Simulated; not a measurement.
# Simulated STM of Fe monolayer on Pt(111), started ferromagnetic

What would an STM show on Fe monolayer on Pt(111), started ferromagnetic at several biases?

Program: an electronic-structure code. Level of theory: plane-wave DFT, PBE, built-in PAW, in the first sound run; inputs show where later runs differ. Results are calculated unless marked as measured.

## (1) The starting structure

The cell holds 10 atoms: 8 Pt and 2 Fe. Its edges and angles: a = 5.544 Å, b = 2.772 Å, c = 26.013 Å, α = 90.0°, β = 90.0°, γ = 60.0°. Vacuum lies along c.

## (2) Relaxing the slab

The structure is relaxed first, because levels and dipoles at a surface follow the positions of the outer atoms.

input.yaml

```yaml
crystal:
  lattice:
    - [5.5437171645, 0.0, 0.0]
    - [1.3859292911, 2.4004999479, 0.0]
    - [0.0, 0.0, 26.012913167]
  atoms:
    - { symbol: Pt, position: [0.33333333, 0.66666667, 0.3267607878] }
    - { symbol: Pt, position: [0.83333333, 0.66666667, 0.3267607878] }
    - { symbol: Pt, position: [0.0, 0.0, 0.4137642326] }
    - { symbol: Pt, position: [0.5, 0.0, 0.4137642326] }
    - { symbol: Pt, position: [0.16666667, 0.33333333, 0.5007676775] }
    - { symbol: Pt, position: [0.66666667, 0.33333333, 0.5007676775] }
    - { symbol: Pt, position: [0.33333333, 0.66666667, 0.5877711223] }
    - { symbol: Pt, position: [0.83333333, 0.66666667, 0.5877711223] }
    - { symbol: Fe, position: [0.0, 0.0, 0.6732392122], spin: 3.0 }
    - { symbol: Fe, position: [0.5, 0.0, 0.6732392122], spin: 3.0 }
magnetization:
  spin_polarized: true
kpoints:
  mp_grid: { grid: [6, 11, 1] }
hamiltonian:
  xc: pbe
scf:
  occupations: { method: fermi_dirac, width: 0.1 }
  convergence: { dr2_threshold: 1.0e-08 }
efield:
  axis: 3
  dipole_correction: true
  ramp_position: 0.97
  ramp_width: 0.06
relax:
  f_tol: 0.015
  max_steps: 90
  constraints: [{ sites: [0, 1, 2, 3] }]
output:
  write_potential: true
  write_density: true
  volumetric_format: npy
```

On the command line:

```bash
> dft run input.yaml --threads 4 --pin off --max-ram 12288MiB --backend cpu --events-out ev --progress --plain --runs-dir out
```

Numbers of over 12 decimals in the logs are rounded to 6 here.

The program printed:

```text
Warning: crystal.symmetry: narrowed to the stabiliser of the k-point mesh — unitary ops 4 → 2; excluded 2 operations that carry a point of the 6×11×1 mesh (shift [0, 0, 0]) off the mesh (the run samples exactly the mesh kpoints.mp_grid names, as under crystal.symmetry.detect: false, and its converged state has the mesh's symmetry, not the crystal's; ε∞, the Born charges and the force constants of a linear response (`dielectric:` by the response, `phonons.method: dfpt`) are averaged over those of the crystal's operations that the state keeps within a tolerance, where `mesh_tensors`, `unaveraged_element` or `gamma_mean_max_change_ev_ang2` stands beside them; [rest of the remark cut]
Engine: dft, aarch64-unknown-linux-gnu
Pseudopotentials: kind: paw
Pseudopotential: Pt, paw, valence charge 18, recommended cutoff 420 eV (normal), Pt.paw
Pseudopotential: Fe, paw, valence charge 16, recommended cutoff 420 eV (normal), Fe.paw
Functional definition: PBE
  parameter kappa = 0.804
  parameter beta = 0.066725
  exchange = pbe_x(kappa = kappa, mu = beta*pi^2/3)
  correlation = pbe_c(beta = beta)
Crystal: 10 atoms, lattice volume = 346.172 Å³
Basis set: ecut = 420 eV, 6807 PW (Γ), exchange–correlation on 80×40×360 points (8 copies of the dense FFT grid, shifted against one another)
Bands: 110, of which v1, the nominal top of the filled ones, is band 88 counted from 1 (87 counted from 0)
Symmetry: 2 space group operations
k-points: 34 of 66 (time reversal used)
Non-local potential: Pt, projectors of the file, l = 0: 3, l = 1: 2, l = 2: 2, l = 3: 1
Non-local potential: Fe, projectors of the file, l = 0: 3, l = 1: 2, l = 2: 3, l = 3: 1
PAW form: soft (Blöchl's): semilocal exchange-correlation on the pseudo side does not see the compensation charge
PAW one-centre angular grid: Pt, 590 points (default); XC on 64 Gauss nodes
PAW one-centre angular grid: Fe, 590 points (default); XC on 64 Gauss nodes
Initial density: superposition of atomic densities (neutral atoms: chi_scale 0, normalization atom)
Starting moments: Σ|m| = 6 μB on 2 of 10 sites
Initial wavefunctions: pseudopotential atomic-orbital guess
Functional: x = pbe(κ = 0.804, μ = 0.219515), c = pbe(β = 0.066725)
SCF iter   1: F=—  HF=-109144.552262 eV  |F-HF|=—  |Δ(HF+E_count)|=         —  Δρ=3.68e-2 (↑3.52e-2 ↓3.68e-2)  dr2=8.01e1  dr2_m=1.34e-1  M=5.586 μB ∫|m|=6.013 μB  β_m=1.00  ethr=3.10e-3  p=0.000 e·Å  D=1.29e-8 V/Å  ΔV_dip=-0.00 eV  dr2_dipole=2.04e1  V_vac-E_F(+/−)=4.79/4.79 eV  ⟨swp⟩=7.2  Hψ=30578  notcnv=0  defer=164
Mixer restart at iter 1: flushing history
efield: sawtooth ramp at fractional position 0.9700 (set: `efield.ramp_position`, or a place that a band, a saddle search or an elastic batch's reference lends), width 0.0600; the density the first Hamiltonian is built on has a dipole p = 0.000 e·Å; the dipole correction subtracts the counter field D = 1.29e-8 V/Å, which shifts the + side's vacuum level by -0.00 eV against the − side's; the planar-averaged density in the ramp window peaks in size at 1.3e-5 e/Å³
preconditioner: auto → LDOS  [metal: Δε(μ)=0.003 eV  Ē_g=7.213 eV  σ=0.100 eV  W_gap=0.01  n_scr=68 (ndim 8)  ℏωp=19.6 eV  f_vac=0.521  D(μ)=14.16/eV (n_scr^D=128)]
spin=Collinear: LDOS preconditioning applied to the charge; magnetization (m = ρ↑ − ρ↓) channel mixes plain (no charge-response kernel on spin).
SCF iter   2: F=—  HF=-109141.799168 eV  |F-HF|=—  |Δ(HF+E_count)|=    2.75e0  Δρ=2.21e-2 (↑2.21e-2 ↓1.83e-2)  dr2=2.26e1  dr2_m=7.82e-2  M=5.816 μB ∫|m|=6.456 μB  β_m=0.43  ethr=3.10e-3  p=-0.002 e·Å  D=-8.09e-4 V/Å  ΔV_dip=0.02 eV  dr2_dipole=4.42e0  V_vac-E_F(+/−)=5.06/5.04 eV  ⟨swp⟩=2.1  Hψ=12803  notcnv=0  defer=393
density mixer auto → msr1: a metal under ldos (density of states about μ 2.39 of a free-electron gas's, 68 screened modes)
SCF iter   3: F=—  HF=-109141.945963 eV  |F-HF|=—  |Δ(HF+E_count)|=   1.47e-1  Δρ=8.15e-3 (↑5.93e-3 ↓8.15e-3)  dr2=1.26e0  dr2_m=8.56e-2  M=6.264 μB ∫|m|=6.967 μB  β_m=0.48  ethr=3.10e-3  p=0.017 e·Å  D=9.05e-3 V/Å  ΔV_dip=-0.24 eV  dr2_dipole=7.74e-1  V_vac-E_F(+/−)=5.17/5.41 eV  ⟨swp⟩=2.5  Hψ=11700  notcnv=0  defer=387
SCF iter   4: F=—  HF=-109142.132004 eV  |F-HF|=—  |Δ(HF+E_count)|=   1.86e-1  Δρ=4.98e-3 (↑3.72e-3 ↓4.98e-3)  dr2=6.15e-1  dr2_m=3.73e-2  M=6.359 μB ∫|m|=6.996 μB  β_m=0.72  ethr=7.15e-4  p=0.036 e·Å  D=1.89e-2 V/Å  ΔV_dip=-0.49 eV  dr2_dipole=3.88e-1  V_vac-E_F(+/−)=4.98/5.48 eV  ⟨swp⟩=2.1  Hψ=9332  notcnv=0  defer=438
SCF iter   5: F=—  HF=-109142.211429 eV  |F-HF|=—  |Δ(HF+E_count)|=   7.94e-2  Δρ=1.70e-3 (↑1.70e-3 ↓1.62e-3)  dr2=9.17e-2  dr2_m=2.93e-4  M=6.446 μB ∫|m|=7.033 μB  β_m=0.59  ethr=3.49e-4  p=0.074 e·Å  D=3.86e-2 V/Å  ΔV_dip=-1.00 eV  dr2_dipole=5.07e-3  V_vac-E_F(+/−)=4.64/5.64 eV  ⟨swp⟩=2.0  Hψ=11222  notcnv=0  defer=449
SCF iter   6: F=—  HF=-109142.197853 eV  |F-HF|=—  |Δ(HF+E_count)|=         —  Δρ=6.20e-4 (↑5.87e-4 ↓6.20e-4)  dr2=1.34e-2  dr2_m=5.86e-4  M=6.443 μB ∫|m|=7.026 μB  β_m=0.59  ethr=5.21e-5  p=0.077 e·Å  D=4.00e-2 V/Å  ΔV_dip=-1.04 eV  dr2_dipole=1.26e-4  V_vac-E_F(+/−)=4.61/5.65 eV  ⟨swp⟩=2.0  Hψ=11159  notcnv=0  defer=449
SCF iter   7: F=—  HF=-109142.198658 eV  |F-HF|=—  |Δ(HF+E_count)|=   8.04e-4  Δρ=3.57e-4 (↑3.05e-4 ↓3.57e-4)  dr2=5.50e-3  dr2_m=7.90e-5  M=6.448 μB ∫|m|=7.036 μB  β_m=0.70  ethr=7.60e-6  p=0.078 e·Å  D=4.06e-2 V/Å  ΔV_dip=-1.06 eV  dr2_dipole=2.52e-4  V_vac-E_F(+/−)=4.60/5.66 eV  ⟨swp⟩=1.7  Hψ=8653  notcnv=0  defer=449
SCF iter   8: F=—  HF=-109142.198800 eV  |F-HF|=—  |Δ(HF+E_count)|=   1.43e-4  Δρ=1.63e-4 (↑1.24e-4 ↓1.63e-4)  dr2=1.36e-3  dr2_m=1.10e-5  M=6.455 μB ∫|m|=7.047 μB  β_m=0.59  ethr=3.13e-6  p=0.081 e·Å  D=4.25e-2 V/Å  ΔV_dip=-1.10 eV  dr2_dipole=1.47e-4  V_vac-E_F(+/−)=4.57/5.67 eV  ⟨swp⟩=1.8  Hψ=9309  notcnv=0  defer=455
SCF iter   9: F=—  HF=-109142.198720 eV  |F-HF|=—  |Δ(HF+E_count)|=   8.04e-5  Δρ=7.95e-5 (↑7.95e-5 ↓5.72e-5)  dr2=1.26e-4  dr2_m=4.05e-6  M=6.460 μB ∫|m|=7.053 μB  β_m=0.70  ethr=7.71e-7  p=0.082 e·Å  D=4.28e-2 V/Å  ΔV_dip=-1.11 eV  dr2_dipole=3.56e-6  V_vac-E_F(+/−)=4.56/5.67 eV  ⟨swp⟩=2.1  Hψ=9871  notcnv=0  defer=455
SCF iter  10: F=—  HF=-109142.198743 eV  |F-HF|=—  |Δ(HF+E_count)|=   2.29e-5  Δρ=3.10e-5 (↑3.10e-5 ↓2.87e-5)  dr2=4.85e-5  dr2_m=2.29e-7  M=6.461 μB ∫|m|=7.054 μB  β_m=0.63  ethr=7.15e-8  p=0.082 e·Å  D=4.29e-2 V/Å  ΔV_dip=-1.12 eV  dr2_dipole=1.47e-5  V_vac-E_F(+/−)=4.56/5.67 eV  ⟨swp⟩=2.0  Hψ=10488  notcnv=0  defer=455
[...]
SCF iter   2: F=—  HF=-109142.445344 eV  |F-HF|=—  |Δ(HF+E_count)|=   1.25e-4  Δρ=6.20e-5 (↑6.02e-5 ↓6.20e-5)  dr2=6.59e-5  dr2_m=3.08e-7  M=6.439 μB ∫|m|=7.088 μB  β_m=0.34  ethr=9.90e-8  p=0.085 e·Å  D=4.45e-2 V/Å  ΔV_dip=-1.16 eV  dr2_dipole=1.04e-5  V_vac-E_F(+/−)=4.54/5.70 eV  ⟨swp⟩=2.0  Hψ=11558  notcnv=0  defer=476
density mixer auto → msr1: a metal under ldos (density of states about μ 2.36 of a free-electron gas's, 68 screened modes)
SCF iter   3: F=—  HF=-109142.445339 eV  |F-HF|=—  |Δ(HF+E_count)|=   5.12e-6  Δρ=4.93e-5 (↑4.93e-5 ↓3.67e-5)  dr2=1.24e-5  dr2_m=2.95e-6  M=6.440 μB ∫|m|=7.089 μB  β_m=0.60  ethr=3.74e-8  p=0.085 e·Å  D=4.44e-2 V/Å  ΔV_dip=-1.16 eV  dr2_dipole=4.27e-7  V_vac-E_F(+/−)=4.54/5.70 eV  ⟨swp⟩=1.7  Hψ=8407  notcnv=0  defer=476
SCF iter   4: F=—  HF=-109142.445341 eV  |F-HF|=—  |Δ(HF+E_count)|=   2.03e-6  Δρ=1.64e-5 (↑1.64e-5 ↓1.41e-5)  dr2=3.28e-6  dr2_m=2.29e-7  M=6.441 μB ∫|m|=7.089 μB  β_m=0.67  ethr=7.05e-9  p=0.085 e·Å  D=4.45e-2 V/Å  ΔV_dip=-1.16 eV  dr2_dipole=9.93e-11  V_vac-E_F(+/−)=4.54/5.70 eV  ⟨swp⟩=2.0  Hψ=10173  notcnv=0  defer=476
SCF iter   5: F=—  HF=-109142.445341 eV  |F-HF|=—  |Δ(HF+E_count)|=   2.81e-7  Δρ=5.81e-6 (↑5.81e-6 ↓4.07e-6)  dr2=5.13e-7  dr2_m=3.05e-8  M=6.441 μB ∫|m|=7.089 μB  β_m=0.62  ethr=1.86e-9  p=0.085 e·Å  D=4.45e-2 V/Å  ΔV_dip=-1.16 eV  dr2_dipole=8.72e-10  V_vac-E_F(+/−)=4.54/5.70 eV  ⟨swp⟩=2.0  Hψ=10685  notcnv=0  defer=476
SCF iter   6: F=—  HF=-109142.445342 eV  |F-HF|=—  |Δ(HF+E_count)|=   1.18e-7  Δρ=2.34e-6 (↑2.34e-6 ↓1.81e-6)  dr2=8.19e-8  dr2_m=2.54e-9  M=6.441 μB ∫|m|=7.089 μB  β_m=0.57  ethr=2.91e-10  p=0.085 e·Å  D=4.45e-2 V/Å  ΔV_dip=-1.16 eV  dr2_dipole=4.76e-9  V_vac-E_F(+/−)=4.54/5.70 eV  ⟨swp⟩=2.5  Hψ=12231  notcnv=0  defer=476
SCF iter   7: F=—  HF=-109142.445342 eV  |F-HF|=—  |Δ(HF+E_count)|=   3.57e-8  Δρ=1.20e-6 (↑1.20e-6 ↓1.16e-6)  dr2=9.29e-8  dr2_m=1.54e-9  M=6.441 μB ∫|m|=7.089 μB  β_m=0.60  ethr=4.66e-11  p=0.085 e·Å  D=4.45e-2 V/Å  ΔV_dip=-1.16 eV  dr2_dipole=3.34e-8  V_vac-E_F(+/−)=4.54/5.70 eV  ⟨swp⟩=2.1  Hψ=10758  notcnv=0  defer=476
SCF iter   8: F=—  HF=-109142.445342 eV  |F-HF|=—  |Δ(HF+E_count)|=   3.24e-8  Δρ=1.44e-6 (↑1.44e-6 ↓6.05e-7)  dr2=5.38e-8  dr2_m=1.60e-9  M=6.441 μB ∫|m|=7.089 μB  β_m=0.60  ethr=4.66e-11  p=0.085 e·Å  D=4.45e-2 V/Å  ΔV_dip=-1.16 eV  dr2_dipole=2.39e-8  V_vac-E_F(+/−)=4.54/5.70 eV  ⟨swp⟩=2.0  Hψ=8827  notcnv=0  defer=476
SCF iter   9: F=—  HF=-109142.445342 eV  |F-HF|=—  |Δ(HF+E_count)|=   6.29e-9  Δρ=3.61e-7 (↑2.39e-7 ↓3.61e-7)  dr2=2.88e-9  dr2_m=1.19e-10  M=6.441 μB ∫|m|=7.089 μB  β_m=0.57  ethr=3.06e-11  p=0.085 e·Å  D=4.45e-2 V/Å  ΔV_dip=-1.16 eV  dr2_dipole=1.26e-10  V_vac-E_F(+/−)=4.54/5.70 eV  ⟨swp⟩=1.4  Hψ=7607  notcnv=0  defer=476
SCF iter  10: F=-109142.445342 eV  HF=-109142.445342 eV  |F-HF|=9.40e-9  |Δ(HF+E_count)|=   1.63e-9  Δρ=6.02e-7 (↑2.01e-7 ↓6.02e-7)  dr2=6.96e-9  dr2_m=3.56e-10  M=6.441 μB ∫|m|=7.089 μB  ethr=1.64e-12  p=0.085 e·Å  D=4.45e-2 V/Å  ΔV_dip=-1.16 eV  dr2_dipole=3.26e-9  V_vac-E_F(+/−)=4.54/5.70 eV  ⟨swp⟩=6.2  Hψ=43257  notcnv=0
SCF 4 converged in 10 iterations: F = -109142.445342 eV  dr2 = 6.96e-9
relax step   4: F+E_penalty+E_count = -109142.44534158 eV  Δ(F+E_penalty+E_count) = -3.720e-5 eV  max|allowed force component| = 2.510e-3 eV/Å  Δτ_max = 0.0032 Å  (10 SCF iters, accepted)
NSCF: frozen V_eff on 34 k-points
the band table was solved once a step of the walk had ended and its energy, with any forces and stress, was formed, with the checks that follow a solve (37667 applications of the Hamiltonian). They found nothing against the state; the energy, forces and stress were not computed again (output.eigenvalues in the input reference)
WARN: The output density's exchange-correlation potential varies sharply where the density is thin. Do not read a vacuum level from v_tot or v_xc, or from such a field of the output density. On a cell that repeats whose density bears no net charge and no dipole along the vacuum's axis use v_es (v_loc + v_h of the components); under efield.dipole_correction with no amplitude use v_es + v_field, which holds any externa [...]
SCF converged after 10 iterations
Magnetization: 6.4411 μB (91.2206 up, 84.7794 down)
Absolute magnetization: 7.0898 μB (∫|ρ↑−ρ↓|, with the PAW one-centre terms)
Spin contamination: 0.9013 ħ² per cell (⟨S²⟩ above its minimum at these occupations)
Per-site moments (μB) at R_I (Å): [(-0.029849, 1.143392), (-0.029849, 1.143392), (-0.036185, 1.143392), (-0.036185, 1.143392), (0.00525327, 1.143392), (0.00525327, 1.143392), (0.260171, 1.079430), (0.260171, 1.079430), (3.023030, 1.079430), (3.023030, 1.079430)]
Free energy (F): -109142.445342 eV
Harris-Foulkes:  -109142.445342 eV  (|F-HF|=9.40e-9)
Internal energy: -109141.934677 eV  (E = F + TS)
E sigma→0 (E₀):  -109142.190009 eV
Entropy (-TS):   -0.510665 eV (-51.067 meV/atom)
Fermi energy:    6.436452 eV
Dipole field:    D = 0.044544 V/Å  (p = 0.085215 e·Å, saw-weighted, corrected)
Work function:   Φ+ = 4.5404 eV   Φ− = 5.6992 eV
Levels:          The Fermi level and band energies are counted from a zero that moves with the ramp; work functions are not
--- Per-component energies (eV) ---
  E_band       = -4251.668335
  E_kinetic    = 5784.735214
  E_local      = -314575.016695  (includes V_loc(G=0)·N_el)
  E_nonlocal   = 2049.242140
  E_hartree    = 154060.165539
  E_xc         = -2321.434463
  E_vxc        = -2714.476756  (∫ρ·V_xc dr)
  E_paw        = -78371.396467  (= ΣΔE_a)
  E_vpaw       = -2916.667175  (= ΣTr[D̂ρ^β])
  E_aug_tail   = 0.003239  (compensation charges beyond the density's cutoff)
  E_efield     = 0.001898  (sawtooth field / dipole correction)
  E_vefield    = 0.181891  (∫n·V_field dr)
  E_ewald      = 124231.764919
  E_smearing   = -0.510665  (= −TS)
  E_closure    = -0.000000  (closes the sum)
  Σ components = -109142.445342   (vs F -109142.445342, Δ=0.00e0)
--- Forces (eV/Å), atoms counted from 1 ---
  atom   1  Pt     0.00051568    -0.00375861    -0.53030741
  atom   2  Pt     0.00051568    -0.00375861    -0.53030741
  atom   3  Pt     0.00062801     0.00322952     0.52986825
  atom   4  Pt     0.00062801     0.00322952     0.52986825
  atom   5  Pt    -0.00056066    -0.00006808     0.00250973
  atom   6  Pt    -0.00056066    -0.00006808     0.00250973
  atom   7  Pt    -0.00053430     0.00055397    -0.00030674
  atom   8  Pt    -0.00053430     0.00055397    -0.00030674
  atom   9  Fe    -0.00004898     0.00004341    -0.00177580
  atom  10  Fe    -0.00004898     0.00004341    -0.00177580
  max |Σ_I F_I| component: 2.40e-5 eV/Å
--- Band table (eV; the first three rows and the last of 68) ---
  k-point 0 ↑: bands = [... 84 lower, 5.7530, 5.7613, 5.9580, 6.1071, 6.2354, 6.3560, 6.3611, 6.5051, ... 18 higher]
  k-point 1 ↑: bands = [... 84 lower, 5.3431, 5.4550, 5.7626, 5.8564, 5.9040, 6.0303, 6.2324, 6.3699, ... 18 higher]
  k-point 2 ↑: bands = [... 84 lower, 5.2174, 5.2437, 5.4167, 5.4219, 5.7668, 5.9196, 6.3678, 6.3963, ... 18 higher]
  k-point 33 ↓: bands = [... 84 lower, 6.9651, 7.1546, 7.2295, 7.2819, 7.4745, 7.7642, 7.8211, 8.2564, ... 18 higher]
--- Relaxed structure (4 steps of the walk, 4 accepted, 0 SCFs on fresh bases) ---
  F+E_penalty+E_count = -109142.44534158 eV   max|allowed force component| = 2.510e-3 eV/Å
  atoms:
    - { symbol: Pt, position: [0.33333333, 0.666667, 0.326761] }
    - { symbol: Pt, position: [0.833333, 0.666667, 0.326761] }
    - { symbol: Pt, position: [0.0, 0.0, 0.413764] }
    - { symbol: Pt, position: [0.5, 0, 0.413764] }
    - { symbol: Pt, position: [0.166306, 0.332831, 0.503562] }
    - { symbol: Pt, position: [0.666306, 0.332831, 0.503562] }
    - { symbol: Pt, position: [0.332161, 0.668371, 0.595765] }
    - { symbol: Pt, position: [0.832161, 0.668371, 0.595765] }
    - { symbol: Fe, position: [-0.00116219, 0.00157716, 0.675364] }
    - { symbol: Fe, position: [0.498838, 0.00157716, 0.675364] }
```

Wall time 7.4 min (4 threads of Arm Neoverse V1, shared host); peak memory 2.2 GiB; 29 min of CPU time.

Step by step:

```
step  energy less that of the first step (eV)  largest force component (eV/Å)
   1                                   0.0000                          1.4702
   2                                  -0.2274                          0.3523
   3                                  -0.2466                          0.0161
   4                                  -0.2466                          0.0025
```

The atoms that moved most (Å):

```
atom      dx      dy     dz  length
 Pt7  -0.004   0.004  0.208   0.208
 Pt8  -0.004   0.004  0.208   0.208
 Pt5  -0.003  -0.001  0.073   0.073
 Pt6  -0.003  -0.001  0.073   0.073
 Fe9  -0.004   0.004  0.055   0.056
Fe10  -0.004   0.004  0.055   0.056
```

Final coordinates:

```cif
data_structure
_symmetry_space_group_name_H-M 'P 1'
_symmetry_Int_Tables_number 1
_cell_length_a 5.5437
_cell_length_b 2.7719
_cell_length_c 26.0129
_cell_angle_alpha 90.000
_cell_angle_beta 90.000
_cell_angle_gamma 60.000
_cell_volume 346.17
loop_
_atom_site_label
_atom_site_type_symbol
_atom_site_fract_x
_atom_site_fract_y
_atom_site_fract_z
_atom_site_occupancy
Pt1 Pt 0.33333 0.66667 0.32676 1
Pt2 Pt 0.83333 0.66667 0.32676 1
Pt3 Pt 0.00000 0.00000 0.41376 1
Pt4 Pt 0.50000 0.00000 0.41376 1
Pt5 Pt 0.16631 0.33283 0.50356 1
Pt6 Pt 0.66631 0.33283 0.50356 1
Pt7 Pt 0.33216 0.66837 0.59576 1
Pt8 Pt 0.83216 0.66837 0.59576 1
Fe9 Fe 0.99884 0.00158 0.67536 1
Fe10 Fe 0.49884 0.00158 0.67536 1
```

This step gave:

```
energy at zero smearing        : -109142.1900 eV
total moment                   : 6.441 μB
work function, upper face      : 4.540 eV
work function, lower face      : 5.699 eV
dipole along the normal        : 0.08521 e·Å
step between the vacuum levels : -1.159 eV
```

Site moment by atom:

```
atom  site moment (μB)
 Pt1             -0.03
 Pt2             -0.03
 Pt3             -0.04
 Pt4             -0.04
 Pt5              0.01
 Pt6              0.01
 Pt7              0.26
 Pt8              0.26
 Fe9              3.02
Fe10              3.02
```

The relaxation took 4 steps and lowered the energy by 0.25 eV; the largest force on the free atoms ends at 0.0025 eV/Å.

The work function of the upper face is 4.54 eV.

[end of part 1 of 4]

[Logs are printed without paths, hosts, clocks, repeated set-up lines and the standing remarks that a program may print on its own settings, such as how far it seeks lower states.]

[Hosts, paths, dates, database ids (printed as entryN), source tags and the programs' standing remarks are cut or masked in the printed files.]
